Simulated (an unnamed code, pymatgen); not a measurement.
# Diffraction from TiBiRu₄ with Rh in place of Ru

Space group Cmmm (no. 65), a = 5.1771 Å, b = 8.5434 Å, c = 4.6276 Å.

| site | atom | x | y | z |
| --- | --- | --- | --- | --- |
| 2a | Bi | 0 | 0 | 0 |
| 4f | Ru | 1/4 | 1/4 | 1/2 |
| 4i | Ru | 1/2 | 0.1745 | 0 |
| 2c | Ti | 1/2 | 0 | 1/2 |

A made-up structure: cell and coordinates come from a PBE relaxation of a made-up starting structure.

Calculated pattern (pymatgen): kinematic powder X-ray diffraction, neutral independent atoms without anomalous dispersion, Lorentz-polarisation factor of an unpolarised beam without monochromator, no thermal factor.

Radiation: Fe Kα (mean) X-rays, λ = 1.93735 Å; lines of intensity 0.1 or more. Sites are counted in the order of the table. The series: Rh in place of Ru, at the fixed cell. At x = 0.4 the mixed sites hold 0.6 Ru, 0.4 Rh (multiplicity 4); 0.6 Ru, 0.4 Rh (multiplicity 4), and the other members scale with x.

Line positions don't change along the series; relative intensities do.

```
2θ (°)  hkl  x = 0    0.2    0.3    0.4
 24.17  001   20.9   20.9   20.8   20.8
 25.27  110    5.3    5.2    5.2    5.1
 26.21  020    4.6    4.8    4.9    5.0
 35.25  111   35.3   35.0   34.8   34.6
 35.95  021   39.7   39.6   39.6   39.6
 43.95  200   12.6   12.5   12.5   12.5
 45.69  130   46.3   46.4   46.4   46.4
 49.50  002   62.0   62.1   62.2   62.2
 50.78  201   85.2   85.4   85.5   85.7
 51.90  220   28.3   28.3   28.2   28.2
 52.34  131  100.0  100.0  100.0  100.0
 53.94  040   17.0   17.0   17.0   17.0
 56.38  112    1.8    1.8    1.8    1.8
 56.87  022    0.9    0.9    1.0    1.0
 58.03  221    9.2    9.3    9.4    9.5
 59.94  041    1.8    1.9    1.9    1.9
 68.32  202    7.3    7.2    7.2    7.2
 69.63  132   28.6   28.6   28.7   28.7
 69.87  310    0.6    0.5    0.5    0.5
 74.54  222   20.5   20.4   20.4   20.4
```

Among lines that reach an intensity of 2 and stay in both lists, at x = 0.4 020 rises most in proportion (4.6 to 5.0). Each list is scaled to its own strongest line, so a change of that line moves all others; ratios of lines are what counts. These lines move by under 10 %, so this radiation hardly sees the change.

The contrast between Ru and Rh is 1 electrons for X-rays and 1.15 fm for neutrons (7.03 and 5.88 fm).

The same ends with neutrons of λ = 1.225 Å (no thermal factor), 2θ from 5° to 50°, the lines of either list (24 at most); a dash means under 1:

```
2θ (°)  hkl  x = 0    0.4
 15.21  001   18.2   19.9
 15.90  110    7.2    9.1
 16.49  020   31.8   29.3
 22.50  021   37.5   39.5
 27.37  200    1.1    1.1
 28.42  130   50.5   51.6
 30.70  002   35.9   35.2
 31.46  201  100.0  100.0
 32.12  220    7.2    7.4
 32.39  131   42.6   42.4
 33.33  040    6.0    6.0
 34.76  112    3.2    4.0
 35.04  022   15.0   13.8
 35.72  221   10.4    8.4
 36.82  041    2.0    1.5
 41.59  202      -    1.1
 42.33  132   48.5   49.6
 42.46  310    1.1    1.4
 43.65  240    6.2    5.7
 45.03  222    7.8    8.0
 45.94  042    6.7    6.8
 46.49  241   28.5   29.5
 46.79  003    2.2    2.4
 47.16  151    1.3    1.1
```

Measured cost of this study's runs, whether or not they are used above (TiBiRu4), all on 4 threads of Intel Xeon Platinum 8488C (Sapphire Rapids), shared host:

| program | run | level | atoms | k-mesh | cutoff | runs | wall time |
| --- | --- | --- | --- | --- | --- | --- | --- |
| pymatgen | X-ray powder pattern | – | – | – | – | 4 | 1.4 to 1.6 s each |
| pymatgen | neutron powder pattern | – | – | – | – | 2 | 1.4 s each |
| unnamed code | cell relaxation | PBE | 6 | 6×6×6 | 420 eV | 1 | 40 s |

[Logs are printed without paths, hosts, clocks, repeated set-up lines and the standing remarks that a program may print on its own settings, such as how far it seeks lower states.]

[A formula made up here can match a known compound.]
